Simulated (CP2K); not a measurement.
# Inner-shell spectrum of fluorosilane, part 2 of 2

Where do the core excitations of fluorosilane lie (Si L₂,₃ and F K edges), and which settings decide that?

CP2K 2026.2; core excitations of fluorosilane by linear-response TDDFT with core-valence separation.

So far. Step 2 (Geometry): The optimisation converged. Bond lengths (Å): F1–Si2 1.610, Si–H 1.486. Step 4 (GW2X correction, Si L₂,₃ edge): The lowest line over the strength cut lies at 103.93 eV, against 100.44 eV (PBEh(45%), aug-pc-2).

## (5) F K edge, PBEh(45%), aug-pc-2

Level of this step: core excitations by linear-response TDDFT with core-valence separation, all-electron GAPW, PBEh(45%) (CP2K).

One atom of each bonding pattern is excited: F1 (bonded to Si).

Input file run.inp:

```
&GLOBAL
  PROJECT mol
  RUN_TYPE ENERGY
  PRINT_LEVEL LOW
  PREFERRED_DIAG_LIBRARY SCALAPACK
&END GLOBAL
&FORCE_EVAL
  &DFT
    BASIS_SET_FILE_NAME EMSL_BASIS_SETS
    POTENTIAL_FILE_NAME POTENTIAL
    AUTO_BASIS RI_XAS MEDIUM
    CHARGE 0
    &MGRID
      CUTOFF 300
      REL_CUTOFF 50
      NGRIDS 5
    &END MGRID
    &QS
      METHOD GAPW
    &END QS
    &POISSON
      PERIODIC NONE
      PSOLVER WAVELET
    &END POISSON
    &SCF
      SCF_GUESS ATOMIC
      EPS_SCF 1.0E-07
      MAX_SCF 60
    &END SCF
    &XC
      &XC_FUNCTIONAL
        &HYB_GGA_XC_PBEH
          _BETA 0.45
        &END HYB_GGA_XC_PBEH
      &END XC_FUNCTIONAL
      &HF
        FRACTION 0.45
        &MEMORY
          MAX_MEMORY 3600
        &END MEMORY
      &END HF
    &END XC
    &XAS_TDP
      &DONOR_STATES
        DEFINE_EXCITED BY_INDEX
        ATOM_LIST 1
        STATE_TYPES 1s
        N_SEARCH 6
        LOCALIZE
      &END DONOR_STATES
      TAMM_DANCOFF T
      N_EXCITED 30
      GRID F 150 200
      &KERNEL
        RI_REGION 3
        &XC_FUNCTIONAL
          &HYB_GGA_XC_PBEH
            _BETA 0.45
          &END HYB_GGA_XC_PBEH
        &END XC_FUNCTIONAL
        &EXACT_EXCHANGE
          FRACTION 0.45
        &END EXACT_EXCHANGE
      &END KERNEL
    &END XAS_TDP
    &LOCALIZE
    &END LOCALIZE
  &END DFT
  &SUBSYS
    &CELL
      ABC 11 11 11
      PERIODIC NONE
    &END CELL
    &TOPOLOGY
      &CENTER_COORDINATES
      &END CENTER_COORDINATES
    &END TOPOLOGY
    &COORD
      F     1.545869   -0.032959   -0.251552
      Si   -0.042648    0.001038    0.007274
      H    -0.512795    1.399246   -0.175284
      H    -0.299915   -0.461863    1.396172
      H    -0.690511   -0.905463   -0.976610
    &END COORD
    &KIND F
      BASIS_SET aug-pc-2
      POTENTIAL ALL
    &END KIND
    &KIND Si
      BASIS_SET aug-pc-2
      POTENTIAL ALL
    &END KIND
    &KIND H
      BASIS_SET aug-pc-2
      POTENTIAL ALL
    &END KIND
  &END SUBSYS
&END FORCE_EVAL
```

Launch:

```
$ OMP_NUM_THREADS=2 cp2k.psmp -i run.inp -o run.out
```

Numbers of over 12 decimals in the logs are rounded to 6 here.

The log of the run:

```text
 [... SCF ...]
 Total energy:                                              -391.053291
 [...]
  # Start of calculations for donor state of type 1s for atom   1 of kind F
    The following localized MO(s) have been associated with the donor state(s)
    based on the overlap with the components of a minimal STO basis:
                                             Spin   MO index     overlap(sum)
                                                1          2          0.99956
    The next best overlap for spin 1 is 0.00000 for MO with index    1
    Mulliken population analysis retricted to the associated MO(s) yields:
                                                  Spin  MO index     charge
                                                     1         2      1.000
    Calculations done:
    First singlet XAS excitation energy (eV):                681.461976
  !===========================================================================!
  !     End of TDDFPT driven X-rays absorption spectroscopy calculations      !
  !===========================================================================!
 ENERGY| Total FORCE_EVAL ( QS ) energy [hartree]           -391.053291
```

Run time: 54 s. Hardware: 2 threads of Arm Neoverse V1, shared host; peak memory 1.8 GiB; 83 s of CPU time.

165 basis functions. The leading line of an atom is its first one with 35 % of the strongest within 2.5 eV of its lowest line over the strength cut. The first lines with a strength over 0.0015, states within 0.01 eV together:

```
             atom  energy (eV)  states  strength, one atom
F1 (bonded to Si)       681.46       1              0.0098
                        683.22       1              0.0041
                        683.44       2              0.0147
                        684.27       1              0.0023
                        685.10       2              0.0099
                        685.31       1              0.0022
                        685.33       1              0.0021
```

On this uncorrected scale the thresholds (GW2X ionisation energy less its shift, from the run below) lie at F1 684.8 eV; lines above them are discretised continuum.

Broadened with Gaussians of full width 0.5 eV, alike atoms added (oscillator strength per eV; rows of zeros left out):

```csv
E (eV),sum
681.00,0.002
681.25,0.011
681.50,0.018
681.75,0.007
682.00,0.001
682.75,0.001
683.00,0.008
683.25,0.026
683.50,0.030
683.75,0.010
684.00,0.003
684.25,0.005
684.50,0.003
684.75,0.006
685.00,0.021
685.25,0.027
685.50,0.014
685.75,0.003
686.50,0.002
686.75,0.004
687.00,0.002
687.25,0.002
687.50,0.005
687.75,0.003
688.00,0.003
688.25,0.007
688.50,0.008
688.75,0.010
689.00,0.010
689.25,0.009
689.50,0.004
689.75,0.001
690.00,0.001
690.25,0.002
```

## (6) GW2X correction, F K edge

Changed: GW2X switched on. The orbitals of the earlier run with this functional and basis are copied in, so most of the SCF is skipped.

Edit run.inp of step 5 so:

```diff
@@ -25,3 +25,3 @@
     &SCF
-      SCF_GUESS ATOMIC
+      SCF_GUESS RESTART
       EPS_SCF 1.0E-07
@@ -64,2 +64,4 @@
       &END KERNEL
+      &GW2X
+      &END GW2X
     &END XAS_TDP
```

The log of the run:

```text
 [... SCF ...]
 Total energy:                                              -391.053291
 [...]
  # Start of calculations for donor state of type 1s for atom   1 of kind F
    The following localized MO(s) have been associated with the donor state(s)
    based on the overlap with the components of a minimal STO basis:
                                             Spin   MO index     overlap(sum)
                                                1          2          0.99956
[...]
4                        0.000039
      Final GW2X shift for this donor MO (eV):   5.337862
    Calculations done:
    First singlet XAS excitation energy (eV):                686.799839
    Ionization potentials for XPS (GW2X):                    690.149559
  !===========================================================================!
  !     End of TDDFPT driven X-rays absorption spectroscopy calculations      !
  !===========================================================================!
 ENERGY| Total FORCE_EVAL ( QS ) energy [hartree]           -390.222565
```

Elapsed: 26 s, on 2 threads; peak memory 1.7 GiB.

The closing ENERGY line (-390.223 Ha) differs from the SCF total energy (-391.053 Ha); it is printed after the GW2X step and isn't used here.

Against PBEh(45%) in aug-pc-2, the leading line moves by +5.34 eV, to 686.80 eV.

```csv
atom,GW2X shift (eV),core ionisation energy (eV),leading line (eV),term value (eV)
F1,5.34,690.15,686.80,3.35
```

## (7) Another functional, F K edge

Changed: functional from PBEh(45%) to BHandHLYP.

Edit run.inp of step 5 so:

```diff
@@ -31,8 +31,7 @@
       &XC_FUNCTIONAL
-        &HYB_GGA_XC_PBEH
-          _BETA 0.45
-        &END HYB_GGA_XC_PBEH
+        &HYB_GGA_XC_BHANDHLYP
+        &END HYB_GGA_XC_BHANDHLYP
       &END XC_FUNCTIONAL
       &HF
-        FRACTION 0.45
+        FRACTION 0.5
         &MEMORY
@@ -56,8 +55,7 @@
         &XC_FUNCTIONAL
-          &HYB_GGA_XC_PBEH
-            _BETA 0.45
-          &END HYB_GGA_XC_PBEH
+          &HYB_GGA_XC_BHANDHLYP
+          &END HYB_GGA_XC_BHANDHLYP
         &END XC_FUNCTIONAL
         &EXACT_EXCHANGE
-          FRACTION 0.45
+          FRACTION 0.5
         &END EXACT_EXCHANGE
```

The log of the run:

```text
 [... SCF ...]
 Total energy:                                              -391.216236
 [...]
  # Start of calculations for donor state of type 1s for atom   1 of kind F
    The following localized MO(s) have been associated with the donor state(s)
    based on the overlap with the components of a minimal STO basis:
                                             Spin   MO index     overlap(sum)
                                                1          2          0.99957
    The next best overlap for spin 1 is 0.00000 for MO with index    1
    Mulliken population analysis retricted to the associated MO(s) yields:
                                                  Spin  MO index     charge
                                                     1         2      1.000
    Calculations done:
    First singlet XAS excitation energy (eV):                684.572490
  !===========================================================================!
  !     End of TDDFPT driven X-rays absorption spectroscopy calculations      !
  !===========================================================================!
 ENERGY| Total FORCE_EVAL ( QS ) energy [hartree]           -391.216236
```

It took 91 s on 2 threads; peak memory 1.8 GiB; 98 s of CPU time.

Against PBEh(45%) in aug-pc-2, the leading line moves by +3.11 eV, to 684.57 eV.

## (8) Another functional, Si L₂,₃ edge

Changed: functional from PBEh(45%) to BHandHLYP.

Input file run.inp:

```
&GLOBAL
  PROJECT mol
  RUN_TYPE ENERGY
  PRINT_LEVEL LOW
  PREFERRED_DIAG_LIBRARY SCALAPACK
&END GLOBAL
&FORCE_EVAL
  &DFT
    BASIS_SET_FILE_NAME EMSL_BASIS_SETS
    POTENTIAL_FILE_NAME POTENTIAL
    AUTO_BASIS RI_XAS MEDIUM
    CHARGE 0
    &MGRID
      CUTOFF 300
      REL_CUTOFF 50
      NGRIDS 5
    &END MGRID
    &QS
      METHOD GAPW
    &END QS
    &POISSON
      PERIODIC NONE
      PSOLVER WAVELET
    &END POISSON
    &SCF
      SCF_GUESS ATOMIC
      EPS_SCF 1.0E-07
      MAX_SCF 60
    &END SCF
    &RELATIVISTIC
      METHOD ZORA
      ZORA_TYPE MP
      TRANSFORMATION ATOM
    &END RELATIVISTIC
    &XC
      &XC_FUNCTIONAL
        &HYB_GGA_XC_BHANDHLYP
        &END HYB_GGA_XC_BHANDHLYP
      &END XC_FUNCTIONAL
      &HF
        FRACTION 0.5
        &MEMORY
          MAX_MEMORY 3600
        &END MEMORY
      &END HF
    &END XC
    &XAS_TDP
      &DONOR_STATES
        DEFINE_EXCITED BY_INDEX
        ATOM_LIST 2
        STATE_TYPES 2p
        N_SEARCH 6
        LOCALIZE
      &END DONOR_STATES
      TAMM_DANCOFF T
      N_EXCITED 16
      EXCITATIONS RCS_SINGLET
      EXCITATIONS RCS_TRIPLET
      SOC
      GRID Si 150 200
      &KERNEL
        RI_REGION 3
        &XC_FUNCTIONAL
          &HYB_GGA_XC_BHANDHLYP
          &END HYB_GGA_XC_BHANDHLYP
        &END XC_FUNCTIONAL
        &EXACT_EXCHANGE
          FRACTION 0.5
        &END EXACT_EXCHANGE
      &END KERNEL
    &END XAS_TDP
    &LOCALIZE
    &END LOCALIZE
  &END DFT
  &SUBSYS
    &CELL
      ABC 11 11 11
      PERIODIC NONE
    &END CELL
    &TOPOLOGY
      &CENTER_COORDINATES
      &END CENTER_COORDINATES
    &END TOPOLOGY
    &COORD
      F     1.545869   -0.032959   -0.251552
      Si   -0.042648    0.001038    0.007274
      H    -0.512795    1.399246   -0.175284
      H    -0.299915   -0.461863    1.396172
      H    -0.690511   -0.905463   -0.976610
    &END COORD
    &KIND F
      BASIS_SET aug-pc-2
      POTENTIAL ALL
    &END KIND
    &KIND Si
      BASIS_SET aug-pc-2
      POTENTIAL ALL
    &END KIND
    &KIND H
      BASIS_SET aug-pc-2
      POTENTIAL ALL
    &END KIND
  &END SUBSYS
&END FORCE_EVAL
```

The log of the run:

```text
 [... SCF ...]
 Total energy:                                              -392.188786
 [...]
  # Start of calculations for donor state of type 2p for atom   2 of kind Si
    The following localized MO(s) have been associated with the donor state(s)
    based on the overlap with the components of a minimal STO basis:
                                             Spin   MO index     overlap(sum)
                                                1          4          1.45833
[...]
1         6      1.000
    Calculations done:
    First singlet XAS excitation energy (eV):                101.915820
    First triplet XAS excitation energy (eV):                101.660512
    First SOC XAS excitation energy (eV):                    101.497128
  !===========================================================================!
  !     End of TDDFPT driven X-rays absorption spectroscopy calculations      !
  !===========================================================================!
 ENERGY| Total FORCE_EVAL ( QS ) energy [hartree]           -392.188786
```

It took 77 s on 2 threads; peak memory 1.7 GiB; 94 s of CPU time.

The lowest line over the strength cut lies at 101.50 eV, against 100.44 eV (PBEh(45%), aug-pc-2).

## (9) Another functional, F K edge

Changed: functional from PBEh(45%) to PBE0.

Edit run.inp of step 5 so:

```diff
@@ -32,3 +32,2 @@
         &HYB_GGA_XC_PBEH
-          _BETA 0.45
         &END HYB_GGA_XC_PBEH
@@ -36,3 +35,3 @@
       &HF
-        FRACTION 0.45
+        FRACTION 0.25
         &MEMORY
@@ -57,3 +56,2 @@
           &HYB_GGA_XC_PBEH
-            _BETA 0.45
           &END HYB_GGA_XC_PBEH
@@ -61,3 +59,3 @@
         &EXACT_EXCHANGE
-          FRACTION 0.45
+          FRACTION 0.25
         &END EXACT_EXCHANGE
```

The log of the run:

```text
 [... SCF ...]
 Total energy:                                              -391.026909
 [...]
  # Start of calculations for donor state of type 1s for atom   1 of kind F
    The following localized MO(s) have been associated with the donor state(s)
    based on the overlap with the components of a minimal STO basis:
                                             Spin   MO index     overlap(sum)
                                                1          2          0.99955
    The next best overlap for spin 1 is 0.00000 for MO with index    1
    Mulliken population analysis retricted to the associated MO(s) yields:
                                                  Spin  MO index     charge
                                                     1         2      1.000
    Calculations done:
    First singlet XAS excitation energy (eV):                671.473212
  !===========================================================================!
  !     End of TDDFPT driven X-rays absorption spectroscopy calculations      !
  !===========================================================================!
 ENERGY| Total FORCE_EVAL ( QS ) energy [hartree]           -391.026909
```

Elapsed: 45 s, on 2 threads; peak memory 1.8 GiB; 75 s of CPU time.

Against PBEh(45%) in aug-pc-2, the leading line moves by -9.99 eV, to 671.47 eV; the strength of F1's goes from 0.0098 to 0.0058. The next line of F1 over the strength cut lies 1.23 eV higher, against 1.76.

## (10) Another basis, Si L₂,₃ edge

Changed: basis from aug-pc-2 to aug-pc-1.

Input file run.inp:

```
&GLOBAL
  PROJECT mol
  RUN_TYPE ENERGY
  PRINT_LEVEL LOW
  PREFERRED_DIAG_LIBRARY SCALAPACK
&END GLOBAL
&FORCE_EVAL
  &DFT
    BASIS_SET_FILE_NAME EMSL_BASIS_SETS
    POTENTIAL_FILE_NAME POTENTIAL
    AUTO_BASIS RI_XAS MEDIUM
    CHARGE 0
    &MGRID
      CUTOFF 300
      REL_CUTOFF 50
      NGRIDS 5
    &END MGRID
    &QS
      METHOD GAPW
    &END QS
    &POISSON
      PERIODIC NONE
      PSOLVER WAVELET
    &END POISSON
    &SCF
      SCF_GUESS ATOMIC
      EPS_SCF 1.0E-07
      MAX_SCF 60
    &END SCF
    &RELATIVISTIC
      METHOD ZORA
      ZORA_TYPE MP
      TRANSFORMATION ATOM
    &END RELATIVISTIC
    &XC
      &XC_FUNCTIONAL
        &HYB_GGA_XC_PBEH
          _BETA 0.45
        &END HYB_GGA_XC_PBEH
      &END XC_FUNCTIONAL
      &HF
        FRACTION 0.45
        &MEMORY
          MAX_MEMORY 3600
        &END MEMORY
      &END HF
    &END XC
    &XAS_TDP
      &DONOR_STATES
        DEFINE_EXCITED BY_INDEX
        ATOM_LIST 2
        STATE_TYPES 2p
        N_SEARCH 6
        LOCALIZE
      &END DONOR_STATES
      TAMM_DANCOFF T
      N_EXCITED 16
      EXCITATIONS RCS_SINGLET
      EXCITATIONS RCS_TRIPLET
      SOC
      GRID Si 150 200
      &KERNEL
        RI_REGION 3
        &XC_FUNCTIONAL
          &HYB_GGA_XC_PBEH
            _BETA 0.45
          &END HYB_GGA_XC_PBEH
        &END XC_FUNCTIONAL
        &EXACT_EXCHANGE
          FRACTION 0.45
        &END EXACT_EXCHANGE
      &END KERNEL
    &END XAS_TDP
    &LOCALIZE
    &END LOCALIZE
  &END DFT
  &SUBSYS
    &CELL
      ABC 11 11 11
      PERIODIC NONE
    &END CELL
    &TOPOLOGY
      &CENTER_COORDINATES
      &END CENTER_COORDINATES
    &END TOPOLOGY
    &COORD
      F     1.545869   -0.032959   -0.251552
      Si   -0.042648    0.001038    0.007274
      H    -0.512795    1.399246   -0.175284
      H    -0.299915   -0.461863    1.396172
      H    -0.690511   -0.905463   -0.976610
    &END COORD
    &KIND F
      BASIS_SET aug-pc-1
      POTENTIAL ALL
    &END KIND
    &KIND Si
      BASIS_SET aug-pc-1
      POTENTIAL ALL
    &END KIND
    &KIND H
      BASIS_SET aug-pc-1
      POTENTIAL ALL
    &END KIND
  &END SUBSYS
&END FORCE_EVAL
```

The log of the run:

```text
 [... SCF ...]
 Total energy:                                              -391.951266
 [...]
  # Start of calculations for donor state of type 2p for atom   2 of kind Si
    The following localized MO(s) have been associated with the donor state(s)
    based on the overlap with the components of a minimal STO basis:
                                             Spin   MO index     overlap(sum)
                                                1          4          1.40127
[...]
1         6      1.000
    Calculations done:
    First singlet XAS excitation energy (eV):                101.228381
    First triplet XAS excitation energy (eV):                101.008508
    First SOC XAS excitation energy (eV):                    100.836051
  !===========================================================================!
  !     End of TDDFPT driven X-rays absorption spectroscopy calculations      !
  !===========================================================================!
 ENERGY| Total FORCE_EVAL ( QS ) energy [hartree]           -391.951266
```

It took 64 s on 2 threads; peak memory 1.1 GiB; 65 s of CPU time.

The lowest line over the strength cut lies at 100.96 eV, against 100.44 eV (PBEh(45%), aug-pc-2).

| atom | energy (eV) | states | strength, one atom |
| --- | --- | --- | --- |
| Si2 (bonded to F and 3 H) | 100.96 | 2 | 0.0047 |
|  | 101.13 | 1 | 0.0009 |
|  | 101.52 | 2 | 0.0045 |
|  | 101.77 | 1 | 0.0029 |

## (11) The Si L₂,₃ edge level by level

| level | exact exchange (%) | Si2 (eV) |
| --- | --- | --- |
| PBEh(45%) | 45 | 101.2 |
| BHandHLYP | 50 | 102.3 |
| PBEh(45%) + GW2X | 45 | 104.6 |

First maxima of the broadened partial spectra.

## (12) The F K edge level by level

| level | exact exchange (%) | F1 (eV) |
| --- | --- | --- |
| PBE0 | 25 | 671.47 |
| PBEh(45%) | 45 | 681.46 |
| BHandHLYP | 50 | 684.57 |
| PBEh(45%) + GW2X | 45 | 686.80 |

Leading lines.

## (13) Summary of results

- F 1s ionisation energy, PBEh(45%) + GW2X: F1 690.15 eV
- Si L₂,₃ edge, leading lines, PBEh(45%) + GW2X: Si2 105.73 eV
- F K edge, leading lines, PBEh(45%) + GW2X: F1 686.80 eV

At the F K edge the leading line of F1 moves from 671.5 eV (PBE0) to 684.6 eV (BHandHLYP); with GW2X it lies at 686.8 eV (PBEh(45%)). Lines are vertical, at one geometry, with no vibrational structure. GW2X ionisation energies and lines can be off by 1 to 2 eV either way, and a good line position may hide errors that cancel. Rydberg lines, and the discretised continuum above threshold, depend on the basis and the box.

[Banner, clock and machine lines of the logs are left out without a mark of their own.]

[Logs are printed without paths, hosts, clocks, repeated set-up lines and the standing remarks that a program may print on its own settings, such as how far it seeks lower states.]

[Hosts, paths, dates, database ids (printed as entryN), source tags and the programs' standing remarks are cut or masked in the printed files.]
